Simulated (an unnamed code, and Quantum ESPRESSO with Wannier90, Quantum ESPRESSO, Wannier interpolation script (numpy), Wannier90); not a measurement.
**free-standing square Rh monolayer, spacing 3.069 A: Hall conductivities by two programs**

Aim: run one cell of free-standing square Rh monolayer, spacing 3.069 A through two programs and see how far the Hall conductivities agree.

Program: unnamed code, and Quantum ESPRESSO with Wannier90. Level of theory: PBE, plane waves, spinors with spin–orbit coupling; Wannier interpolation. Results are calculated unless marked as measured.

Report form: the programs' logs are mostly left out.

## 1. The starting structure

The cell holds 1 atom: 1 Rh. Cell: a = 3.069 Å, b = 3.069 Å, c = 14.000 Å, α = 90.0°, β = 90.0°, γ = 90.0°. model lattice. Vacuum lies along c.

As a file:

```cif
data_structure
_symmetry_space_group_name_H-M 'P 1'
_symmetry_Int_Tables_number 1
_cell_length_a 3.0690
_cell_length_b 3.0690
_cell_length_c 14.0000
_cell_angle_alpha 90.000
_cell_angle_beta 90.000
_cell_angle_gamma 90.000
_cell_volume 131.86
loop_
_atom_site_label
_atom_site_type_symbol
_atom_site_fract_x
_atom_site_fract_y
_atom_site_fract_z
_atom_site_occupancy
Rh1 Rh 0.00000 0.00000 0.50000 1
```

 

## 2. The state with spin–orbit coupling, the unnamed code

Anomalous and spin Hall currents need spin–orbit coupling here, so the states are spinors from the start. The run fixes the density and the energy scale for the windows of the Wannier step. With the coupling on, the direction of the moments lowers the symmetry and decides which components may be finite. A path through the zone is solved too, as a test for the model.

Starting order: parallel moments, majority spin along (0.00, 0.00, 1.00).

input.yaml reads:

```yaml
crystal:
  lattice:
    - [3.069, 0.0, 0.0]
    - [0.0, 3.069, 0.0]
    - [0.0, 0.0, 14.0]
  atoms:
    - { symbol: Rh, position: [0.0, 0.0, 0.5], spin: 1.0, spin_axis: [0.0, 0.0, 1.0] }
kpoints:
  mp_grid: { grid: [7, 7, 1] }
  band_path:
    path: [[0.0, 0.0, 0.0], [0.0, 0.5, 0.0], [0.5, 0.5, 0.0], [0.0, 0.0, 0.0]]
    npoints: 15
scf:
  occupations: { method: fermi_dirac, width: 0.05 }
  n_extra_bands: 11
  max_iter: 120
hamiltonian:
  xc: pbe
  pseudopotentials: { kind: nc_fr }
magnetization:
  noncollinear: true
  spin_orbit: true
basis:
  ecutwfc: 960.0
output:
  write_bands: true
  eigenvalues: true
checkpoint:
  write: ck
```

Command:

```console
$ dft run input.yaml --threads 2 --pin off --max-ram 6144MiB --backend cpu --events-out ev --progress --plain --runs-dir out
```

Wall time 54 s (2 threads of Intel Xeon at 2.70GHz, shared host); peak memory 0.92 GiB; 1.7 min of CPU time.

Read from the output:

- Fermi energy: -2.240 eV
- magnetization: 1.690 μB

The run ends ferromagnetic, in the typed pattern.

The cutoff lies under the one recommended for these potentials, to save time; total energies need not be converged at it.

## 3. The Wannier set

The dense sums are done on a tight-binding model made from this coarse mesh. The frozen window covers the Fermi energy, where the model has to be best; the outer window reaches high to give the trial orbitals states to project on.

Trial orbitals: Rh 5s, Rh 5p and Rh 4d (18 spinor functions). The windows are counted from the Fermi energy of the run before: outer to 38.0 eV above it, frozen to 3.0 eV.

input.yaml, the sections that differ from step 2:

```yaml
kpoints:
  mp_grid: { grid: [7, 7, 1] }
checkpoint:
  read: ck
  post_process_only: true
output:
  wannier:
    kmesh: [5, 5, 1]
    projections:
      - { species: Rh, l: s, shell: 5 }
      - { species: Rh, l: p, shell: 5 }
      - { species: Rh, l: d, shell: 4 }
    seedname: w
    disentanglement: { window: [-5.45, 35.76], frozen_window: [-5.45, 0.76] }
# crystal, scf, hamiltonian, magnetization, basis: as in step 2
```

It took 3.9 min on 2 threads; peak memory 2.2 GiB.

The run wrote the overlaps, projections and energies for the next step.

## 4. Interpolation on dense meshes

The Berry curvature peaks sharply where spin–orbit coupling splits states near the Fermi energy, so the sum is repeated on finer meshes, and a temperature smooths the occupation step.

A script picks the subspace from the projections, lowers the spread by a short descent, and takes spin and orbital operators from the orthonormalised projections. Pairs of states closer than 0.02 eV are damped in the spin and orbital sums (the key broadening serves the optics alone). Meshes are rounded to multiples of the Wannier mesh, and the results are averaged over the point group, which imposes its zeros and equalities. The tops of the windows are set anew from the energies on the Wannier mesh. The cell holds 14.0 Å along the normal, vacuum included. Logs give S/cm of that cell; tables and results give the sheet's conductance, and components with a current or field along the normal have no meaning. The axis is that of the majority spin, which the programs print as a positive magnetization.

berry.in reads:

```
seed = w
model = projections
fermi_energy = -2.23978
temperature = 300
threads = 2
electrons = 9
moments = -0.000 0.000 1.348
meshes = 55 55 1  115 115 1  170 170 1
reduce_mesh = true
outer_window = -5.45 35.72
frozen_window = -5.45 0.76
subspace_iterations = 15
spread_steps = 150
start = atomic
broadening = 0.2
plane = -0.5 -0.5 -0.0  1 0 0  0 1 0
plane_points = 61
node_window = 0.2
node_mesh = 14
tight_binding_limit = true
bands_file = bands.tsv
path = 0 0 0  0 0.5 0  0.5 0.5 0  0 0 0
check_window = 1.5
```

Command:

```console
$ python berry.py berry.in
```

The job ended after 12 s (2 threads; peak memory 0.32 GiB; 16 s of CPU time).

The model follows the run's bands within 1.5 eV of the Fermi energy to 8.4 meV r.m.s. and 73 meV at worst, inside the 50 and 400 meV that were set as limits.

On the meshes from coarse to fine the Hall conductance at 300 K reads 1.375, 1.384 and 1.382 e²/h. The last step changes it by under 1 %, so at the Fermi energy the sum has settled for this model.

On the meshes from coarse to fine the spin Hall component z:xy at 300 K reads 0.545, 0.538 and 0.538 (hbar/e) e²/h. The last step changes it by under 1 %, so at the Fermi energy the sum has settled for this model.

T = 300 K, mesh [170, 170, 1]. Table of anomalous Hall conductivity, xy by shift of the Fermi energy, zero at the neutral filling:

```
shift of the Fermi energy (eV)  anomalous Hall conductivity, xy (e²/h)
                         -1.50                                   0.309
                         -1.40                                   0.136
                         -1.30                                   -1.01
                         -1.20                                   -1.53
                         -1.10                                   -2.10
                         -1.00                                   -2.61
                         -0.90                                   -2.44
                         -0.80                                   -2.17
                         -0.65                                   -2.48
                         -0.55                                   -0.91
                         -0.45                                  -0.814
                         -0.35                                  -0.089
                         -0.25                                    0.51
                         -0.15                                    1.13
                         -0.05                                    1.52
                          0.00                                    1.38
                          0.05                                   0.928
                          0.15                                    1.29
                          0.25                                    1.62
                          0.35                                   0.734
                          0.45                                   0.288
                          0.55                                   0.171
                          0.65                                   0.133
                          0.80                                   0.102
                          0.90                                   0.088
                          1.00                                   0.078
                          1.10                                    0.07
                          1.20                                   0.063
                          1.30                                   0.056
                          1.40                                   0.051
                          1.50                                   0.046
```

T = 300 K, mesh [170, 170, 1]. Spin Hall conductivity, z:xy against shift of the Fermi energy, zero at the neutral filling:

```
shift of the Fermi energy (eV)  spin Hall conductivity, z:xy ((hbar/e) e²/h)
                         -1.50                                        -0.015
                         -1.40                                        -0.054
                         -1.30                                        -0.063
                         -1.20                                        -0.102
                         -1.10                                         0.056
                         -1.00                                         0.533
                         -0.90                                         0.131
                         -0.80                                        -0.395
                         -0.65                                        -0.351
                         -0.55                                        -0.232
                         -0.45                                        -0.176
                         -0.35                                          0.11
                         -0.25                                         0.268
                         -0.15                                         0.336
                         -0.05                                         0.556
                          0.00                                         0.538
                          0.05                                         0.356
                          0.15                                         0.484
                          0.25                                         0.555
                          0.35                                         0.072
                          0.45                                         0.104
                          0.55                                         0.119
                          0.65                                         0.109
                          0.80                                         0.095
                          0.90                                         0.088
                          1.00                                         0.081
                          1.10                                         0.076
                          1.20                                         0.071
                          1.30                                         0.066
                          1.40                                         0.061
                          1.50                                         0.058
```

## 5. The state with spin–orbit coupling, Quantum ESPRESSO

The second program starts from the same cell and the same pattern of moments (typed as fractions of the valence charge, somewhat larger).

Starting order: parallel moments, majority spin along (0.00, 0.00, 1.00).

scf.in reads:

```
&control
  calculation = 'scf', prefix = 'w', outdir = './tmp', pseudo_dir = './pseudo'
/
&system
  ibrav = 0, nat = 1, ntyp = 1
  ecutwfc = 75
  occupations = 'smearing', smearing = 'fd', degauss = 0.003675
  nbnd = 29
  noncolin = .true., lspinorb = .true.
  starting_magnetization(1) = 0.088, angle1(1) = 0.0000, angle2(1) = 0.0000
/
&electrons
  conv_thr = 1e-09, mixing_beta = 0.4, mixing_mode = 'plain', electron_maxstep = 100
/
CELL_PARAMETERS angstrom
 3.06900000 0.00000000 0.00000000
 0.00000000 3.06900000 0.00000000
 0.00000000 0.00000000 14.00000000
ATOMIC_SPECIES
 Rh 1.0 Rh.upf
ATOMIC_POSITIONS crystal
 Rh 0.00000000 0.00000000 0.50000000
K_POINTS automatic
 7 7 1 0 0 0
```

Command:

```console
$ OMP_NUM_THREADS=1 mpirun -n 2 pw.x -nk 2 -in scf.in > scf.out
```

Read from the output:

| Property | Result |
| --- | --- |
| Fermi energy | -2.242 eV |
| magnetization | 0, 0, 1.69 μB |
| absolute magnetization | 1.71 μB |

The run ends ferromagnetic, in the typed pattern.

## 6. States on the Wannier mesh

This interface needs every point of a uniform mesh, without symmetry, and many empty states for the outer window.

nscf.in reads:

```
&control
  calculation = 'nscf', prefix = 'w', outdir = './tmp', pseudo_dir = './pseudo', verbosity = 'low'
/
&system
  ibrav = 0, nat = 1, ntyp = 1
  ecutwfc = 75
  occupations = 'smearing', smearing = 'fd', degauss = 0.003675
  nbnd = 89
  noncolin = .true., lspinorb = .true.
  starting_magnetization(1) = 0.088, angle1(1) = 0.0000, angle2(1) = 0.0000
  nosym = .true., noinv = .true.
/
&electrons
  conv_thr = 1e-09, mixing_beta = 0.4, mixing_mode = 'plain', electron_maxstep = 100, diago_full_acc = .true.
/
CELL_PARAMETERS angstrom
 3.06900000 0.00000000 0.00000000
 0.00000000 3.06900000 0.00000000
 0.00000000 0.00000000 14.00000000
ATOMIC_SPECIES
 Rh 1.0 Rh.upf
ATOMIC_POSITIONS crystal
 Rh 0.00000000 0.00000000 0.50000000
K_POINTS crystal
25
 0.0000000000 0.0000000000 0.0000000000 0.04000000
 0.0000000000 0.2000000000 0.0000000000 0.04000000
 0.0000000000 0.4000000000 0.0000000000 0.04000000
 ... (the rest of the uniform mesh)
```

Command:

```console
$ OMP_NUM_THREADS=1 mpirun -n 2 pw.x -nk 2 -in nscf.in > nscf.out
```

## 7. Overlaps, projections and spin matrices

Overlaps between neighbouring points give spreads and the position operator; the spin matrices serve the spin current.

pw2wan.in reads:

```
&inputpp
  outdir = './tmp', prefix = 'w', seedname = 'w'
  write_mmn = .true., write_amn = .true., write_spn = .true., spn_formatted = .true.
/
```

Command:

```console
$ OMP_NUM_THREADS=1 mpirun -n 2 pw2wannier90.x -in pw2wan.in > pw2wannier90.out
```

## 8. Subspace and localisation

Wannier90 first disentangles the subspace, then fixes the gauge.

w.win reads:

```
num_wann = 18
num_bands = 81
exclude_bands = 1-8
dis_win_max = 23.78
dis_froz_max = 0.76
dis_num_iter = 200
dis_conv_tol = 1e-7
dis_mix_ratio = 0.8
num_iter = 200
conv_tol = 1e-6
conv_window = 4
num_print_cycles = 50
guiding_centres = true
spinors = true
spn_formatted = true
write_u_matrices = true
begin projections
f=0.000000,0.000000,0.500000:s;p;d
end projections
begin unit_cell_cart
ang
 3.06900000 0.00000000 0.00000000
 0.00000000 3.06900000 0.00000000
 0.00000000 0.00000000 14.00000000
end unit_cell_cart
begin atoms_frac
Rh 0.00000000 0.00000000 0.50000000
end atoms_frac
mp_grid = 5 5 1
begin kpoints
 0.0000000000 0.0000000000 0.0000000000
 0.0000000000 0.2000000000 0.0000000000
 0.0000000000 0.4000000000 0.0000000000
 ... (the rest of the uniform mesh)
end kpoints
```

Command:

```console
$ OMP_NUM_THREADS=1 mpirun -n 2 wannier90.x w > wannier90.out
```

This step gave:

```
gauge-invariant spread : 17.96 Å²
diagonal spread        : 0.003272 Å²
off-diagonal spread    : 4.809 Å²
total spread           : 22.77 Å²
```

Interpolated by postw90 (geninterp) along a path through the zone, the model misses the run's bands near the Fermi energy by 4.4 meV r.m.s. (20 meV at most).

## 9. Berry-phase sums

The same sums are made on Wannier90's model.

A script takes Wannier90's subspace and gauge as they are, with no iterations of its own, and reads the exact spin matrices. Pairs of states closer than 0.02 eV are damped in the spin and orbital sums (the key broadening serves the optics alone). Meshes are rounded to multiples of the Wannier mesh, and the results are averaged over the point group, which imposes its zeros and equalities. The key l_leaves_out drops the listed p shells from the orbital operator. The cell holds 14.0 Å along the normal, vacuum included. Logs give S/cm of that cell; tables and results give the sheet's conductance, and components with a current or field along the normal have no meaning. The axis is that of the majority spin, which the programs print as a positive magnetization.

berry.in reads:

```
seed = w
model = wannier90
reduce_mesh = true
fermi_energy = -2.24224
temperature = 300
threads = 2
electrons = 9
moments = -0.000 -0.000 1.585
meshes = 55 55 1  115 115 1  170 170 1
outer_window = -5.5 23.78
frozen_window = -5.5 0.76
l_leaves_out = 2  # p shells of the metals
broadening = 0.1
plane = -0.5 -0.5 -0.0  1 0 0  0 1 0
plane_points = 61
node_window = 0.2
node_mesh = 14
```

Command:

```console
$ python berry.py berry.in
```

The job ended after 7 s (2 threads; peak memory 0.13 GiB).

The model follows the run's bands within 1.5 eV of the Fermi energy to 4.4 meV r.m.s. and 20 meV at worst, inside the 50 and 400 meV that were set as limits.

On the meshes from coarse to fine the Hall conductance at 300 K reads 1.300, 1.301 and 1.308 e²/h. The last step changes it by under 1 %, so at the Fermi energy the sum has settled for this model.

On the meshes from coarse to fine the spin Hall component z:xy at 300 K reads 0.548, 0.541 and 0.543 (hbar/e) e²/h. The last step changes it by under 1 %, so at the Fermi energy the sum has settled for this model.

## 10. Side by side

Potentials: norm-conserving in the unnamed code, norm-conserving in Quantum ESPRESSO (the same PseudoDojo files). Cutoffs 960 and 1020.4 eV, self-consistent meshes 7×7×1 and 7×7×1, smearing 0.05 and 0.05 eV.

```
                                              quantity   unnamed  Quantum ESPRESSO
                          Hall conductivity, xy (e²/h)     1.382             1.308
                        Nernst conductivity, xy (nA/K)      1.66             1.833
                spin Hall conductivity ((hbar/e) e²/h)     0.538             0.543
miss along the path near the Fermi energy, r.m.s. (eV)  0.008409            0.0044
```

The runs together. Table of anomalous Hall conductivity by shift of the Fermi energy, zero at the neutral filling:

```
shift of the Fermi energy (eV)  unnamed (e²/h)  Quantum ESPRESSO (e²/h)
                         -1.50          0.309                    0.386
                         -1.35         -0.492                   -0.511
                         -1.20          -1.53                    -1.45
                         -1.05          -2.31                    -2.24
                         -0.95          -2.67                    -2.49
                         -0.80          -2.17                    -2.10
                         -0.65          -2.48                    -2.76
                         -0.50         -0.757                   -0.717
                         -0.35         -0.089                   -0.055
                         -0.20          0.812                    0.824
                         -0.05           1.52                     1.50
                          0.00           1.38                     1.31
                          0.05          0.928                    0.858
                          0.20           1.83                     1.90
                          0.35          0.734                    0.776
                          0.50          0.209                    0.219
                          0.65          0.133                    0.137
                          0.80          0.102                    0.104
                          0.95          0.083                    0.084
                          1.05          0.073                    0.075
                          1.20          0.063                    0.063
                          1.35          0.053                    0.053
                          1.50          0.046                    0.046
```

## 11. By hand

The log gives 361.9 S/cm for a cell 14.00 Å high. A sheet's conductance is that value times the height: 361.9 S/cm × 14.00×10⁻⁸ cm = 5.067×10⁻⁵ S. One quantum is e²/h = 3.874×10⁻⁵ S, so the sheet carries 1.308 e²/h, whatever the vacuum.

## 12. Results

| Quantity | Value |
| --- | --- |
| Hall conductivity, xy, the unnamed code | 1.382 e²/h |
| Hall conductivity, xy, Quantum ESPRESSO | 1.308 e²/h |
| spin Hall conductivity, the unnamed code | 0.538 (hbar/e) e²/h |
| spin Hall conductivity, Quantum ESPRESSO | 0.543 (hbar/e) e²/h |

In words: The Hall conductivities, 1.38 and 1.31, differ by 5.4 % of the larger. The spin Hall conductivities, 0.538 and 0.543, differ by 0.92 % of the larger. A shift of the Fermi energy by ±0.1 eV moves the largest component of the unnamed-code model between 0.759 and 1.52 e²/h, so doping, disorder or another functional can change it much. Leaving out the off-diagonal position elements (the tight-binding limit) moves the Hall vector by 0.56 %. Over the scan the two curves (xy) lie furthest apart at a shift of -0.65 eV (-2.48 against -2.76), which is 10 % of the larger curve's peak. Both models are summed by one script on like meshes, so this tests the states and the Wannier functions, not the sum. The spin operators differ too: projected for the unnamed code, exact for Quantum ESPRESSO. The self-consistent runs give net moments of 1.69 and 1.69 μB a cell. In the results only the spin Hall component with the spin along the moments is given; where spin–orbit splittings are small, it also hangs on the damping of close pairs (0.02 eV here). Only the intrinsic part is computed; wherever there are carriers, scattering adds side-jump and skew parts of either sign. The typed magnetic state was kept; it was not shown to be the lowest, and a real sample may order otherwise. The atoms were not relaxed.

[Logs and program files are shortened in this print: banners, set-up blocks, solver, clock and traceback lines can be left out without a mark of their own.]

[Logs are printed without paths, hosts, clocks, repeated set-up lines and the standing remarks that a program may print on its own settings, such as how far it seeks lower states.]

[Hosts, paths, dates, database ids (printed as entryN), source tags and the programs' standing remarks are cut or masked in the printed files.]

[Where a cell is said to come from a database of computed structures, the database is the Materials Project.]

[Lattice constants of own cells that a recipe calls measured were typed without a cited source.]

[This study's Quantum ESPRESSO runs used version 7.5.]
